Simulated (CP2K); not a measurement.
# Inner-shell spectrum of 2-vinylpyrimidine, part 3 of 3

Where do the core excitations of 2-vinylpyrimidine lie (C K edge), and which settings decide that?

CP2K 2026.2; core excitations of 2-vinylpyrimidine by linear-response TDDFT with core-valence separation.

So far. Step 2 (Relaxing the start structure): The optimisation converged. Bond lengths (Å): C1–C2 1.341, C2–C3 1.470, C3–N4 1.355, C3–N8 1.355, N4–C5 1.336, C5–C6 1.398, C6–C7 1.394, C7–N8 1.341, C–H 1.089 to 1.094. Step 4 (GW2X correction, C K edge): Against PBEh(45%) in aug-cc-pVDZ, the leading lines move by +5.97 eV (C1, to 286.23), +5.94 eV (C2, to 286.70), +5.43 eV (C3, to 287.55), +5.85 eV (C5, to 287.40) and +5.67 eV (C6, to 287.00).

**6. Another basis, C K edge (continued)**

Level of this step: core excitations by linear-response TDDFT with core-valence separation, all-electron GAPW, PBEh(45%) (CP2K).

Against PBEh(45%) in aug-cc-pVDZ, the leading lines move by -0.33 eV (C1, to 279.93), -0.24 eV (C2, to 280.52), -0.22 eV (C3, to 281.90), -0.26 eV (C5, to 281.29) and -0.27 eV (C6, to 281.06). The next line of C1 over the strength cut lies 4.89 eV higher, against 4.11.

```csv
atom,energy (eV),states,"strength, one atom"
C1 (bonded to C and 2 H),279.93,1,0.0520
,284.82,1,0.0193
,284.90,1,0.0041
,285.53,1,0.0258
C2 (bonded to 2 C and H),280.52,1,0.0376
,283.68,1,0.0205
,284.98,1,0.0247
,286.69,1,0.0023
C3 (bonded to C and 2 N),281.90,1,0.0565
,286.43,1,0.0114
,288.31,1,0.0016
,288.51,1,0.0047
"C5 (bonded to C, N and H)",281.29,1,0.0609
,285.96,1,0.0243
,286.99,1,0.0039
,287.85,1,0.0020
C6 (bonded to 2 C and H),281.06,1,0.0480
,284.70,1,0.0225
,285.68,1,0.0083
,286.95,1,0.0021
```

**7. A changed run, C K edge**

In this try the input is made faulty on purpose, to show what that does.

The input, run.inp:

```
&GLOBAL
  PROJECT mol
  RUN_TYPE ENERGY
  PRINT_LEVEL LOW
  PREFERRED_DIAG_LIBRARY SCALAPACK
&END GLOBAL
&FORCE_EVAL
  &DFT
    BASIS_SET_FILE_NAME EMSL_BASIS_SETS
    POTENTIAL_FILE_NAME POTENTIAL
    AUTO_BASIS RI_XAS MEDIUM
    CHARGE 0
    &MGRID
      CUTOFF 300
      REL_CUTOFF 50
      NGRIDS 5
    &END MGRID
    &QS
      METHOD GAPW
    &END QS
    &POISSON
      PERIODIC NONE
      PSOLVER WAVELET
    &END POISSON
    &SCF
      SCF_GUESS ATOMIC
      EPS_SCF 1.0E-07
      MAX_SCF 60
    &END SCF
    &XC
      &XC_FUNCTIONAL
        &HYB_GGA_XC_PBEH
          _BETA 0.45
        &END HYB_GGA_XC_PBEH
      &END XC_FUNCTIONAL
      &HF
        FRACTION 0.45
        &MEMORY
          MAX_MEMORY 4800
        &END MEMORY
      &END HF
    &END XC
    &XAS_TDP
      &DONOR_STATES
        DEFINE_EXCITED BY_INDEX
        ATOM_LIST 1 2 3 5 6
        STATE_TYPES 1s 1s 1s 1s 1s
        N_SEARCH 8
        LOCALIZE
      &END DONOR_STATES
      TAMM_DANCOFF T
      N_EXCITED 30
      GRID C 150 200
      &KERNEL
        RI_REGION 3
        &XC_FUNCTIONAL
          &HYB_GGA_XC_PBEH
            _BETA 0.45
          &END HYB_GGA_XC_PBEH
        &END XC_FUNCTIONAL
        &EXACT_EXCHANGE
          FRACTION 0.45
        &END EXACT_EXCHANGE
      &END KERNEL
    &END XAS_TDP
    &LOCALIZE
    &END LOCALIZE
  &END DFT
  &SUBSYS
    &CELL
      ABC 10 10 10
      PERIODIC NONE
    &END CELL
    &TOPOLOGY
      &CENTER_COORDINATES
      &END CENTER_COORDINATES
    &END TOPOLOGY
    &COORD
      C    -2.726885    0.624017    0.010900
      C    -1.847381   -0.356545   -0.240773
      C    -0.389949   -0.225282   -0.100212
      N     0.125524    0.969511    0.277554
      C     1.455079    1.036050    0.390857
      C     2.288250   -0.057388    0.139036
      C     1.658051   -1.240503   -0.243968
      N     0.326443   -1.343234   -0.368256
      H    -2.385907    1.605348    0.340063
      H    -3.797416    0.461222   -0.106716
      H    -2.176909   -1.342975   -0.569479
      H     1.867208    2.002059    0.695534
      H     3.370129    0.011485    0.237362
      H     2.233763   -2.143765   -0.461903
    &END COORD
    &KIND C
      BASIS_SET aug-cc-pVDZ
      POTENTIAL ALL
    &END KIND
    &KIND N
      BASIS_SET aug-cc-pVDZ
      POTENTIAL ALL
    &END KIND
    &KIND H
      BASIS_SET aug-cc-pVDZ
      POTENTIAL ALL
    &END KIND
  &END SUBSYS
&END FORCE_EVAL
```

Started as:

```
$ OMP_NUM_THREADS=2 cp2k.psmp -i run.inp -o run.out
```

Numbers of over 12 decimals in the logs are rounded to 6 here.

What it wrote:

```text
 [... SCF ...]
 *** WARNING in pw/ps_wavelet_methods.F:234 :: Density non-zero on the ***
 *** edges of the unit cell: wrong results in WAVELET solver           ***
 *** WARNING in pw/ps_wavelet_methods.F:234 :: Density non-zero on the ***
 *** edges of the unit cell: wrong results in WAVELET solver           ***
 *** WARNING in pw/ps_wavelet_methods.F:234 :: Density non-zero on the ***
 *** edges of the unit cell: wrong results in WAVELET solver           ***
 *** WARNING in pw/ps_wavelet_methods.F:234 :: Density non-zero on the ***
[...]
Mulliken population analysis retricted to the associated MO(s) yields:
                                                  Spin  MO index     charge
                                                     1         7      0.985
    Calculations done:
    First singlet XAS excitation energy (eV):                280.762996
  !===========================================================================!
  !     End of TDDFPT driven X-rays absorption spectroscopy calculations      !
  !===========================================================================!
 ENERGY| Total FORCE_EVAL ( QS ) energy [hartree]           -341.390725
[key lines of the parts left out:]
Total energy:                                              -341.390725
```

Run time: 93 s. Hardware: 2 threads of Arm Neoverse V2, shared host; peak memory 2.5 GiB.

The input has a fault: the box is far too small for the diffuse states. Against PBEh(45%) in aug-cc-pVDZ, the leading lines stay where they were. The next line of C1 over the strength cut lies 1.02 eV higher, against 4.11.

```csv
atom,energy (eV),states,"strength, one atom"
C1 (bonded to C and 2 H),280.26,1,0.0502
,281.28,1,0.0023
,283.00,1,0.0060
,284.54,1,0.0046
C2 (bonded to 2 C and H),280.76,1,0.0370
,282.96,1,0.0021
,283.90,1,0.0189
,284.57,1,0.0114
C3 (bonded to C and 2 N),282.12,1,0.0553
,284.87,1,0.0034
,286.48,1,0.0108
,289.00,1,0.0045
"C5 (bonded to C, N and H)",281.55,1,0.0590
,283.38,1,0.0026
,285.64,1,0.0125
,286.71,1,0.0021
C6 (bonded to 2 C and H),281.33,1,0.0463
,282.37,1,0.0037
,282.69,1,0.0026
,284.71,1,0.0089
```

**8. The C K edge level by level**

```csv
level,exact exchange (%),C1 (eV),C2 (eV),C3 (eV),C5 (eV),C6 (eV)
PBEh(45%),45,280.26,280.76,282.12,281.55,281.33
PBEh(60%),60,284.25,284.89,286.03,285.41,285.49
PBEh(45%) + GW2X,45,286.23,286.70,287.55,287.40,287.00
```

Leading lines.

**9. Results**

| Property | Result |
| --- | --- |
| C 1s ionisation energy, PBEh(45%) + GW2X | C1 292.09, C2 292.09, C3 293.63, C5 293.48 and C6 292.23 eV |
| C K edge, leading lines, PBEh(45%) + GW2X | C1 286.23 eV, C2 286.70 eV, C3 287.55 eV, C5 287.40 eV and C6 287.00 eV |

What this shows: At the C K edge the leading line of C1 moves from 280.3 eV (PBEh(45%)) to 284.2 eV (PBEh(60%)); with GW2X it lies at 286.2 eV (PBEh(45%)). At PBEh(45%) + GW2X the leading lines run from C1 (bonded to C and 2 H) to C3 (bonded to C and 2 N) over 1.32 eV. Lines are vertical, at one geometry, with no vibrational structure. GW2X ionisation energies and lines can be off by 1 to 2 eV either way, and a good line position may hide errors that cancel. Atoms with the same bonds but other surroundings in this conformer are left out. These values hold no scalar relativity, about 0.1 eV for C 1s. Rydberg lines, and the discretised continuum above threshold, depend on the basis and the box.

[Banner, clock and machine lines of the logs are left out without a mark of their own.]

[Logs are printed without paths, hosts, clocks, repeated set-up lines and the standing remarks that a program may print on its own settings, such as how far it seeks lower states.]

[Hosts, paths, dates, database ids (printed as entryN), source tags and the programs' standing remarks are cut or masked in the printed files.]
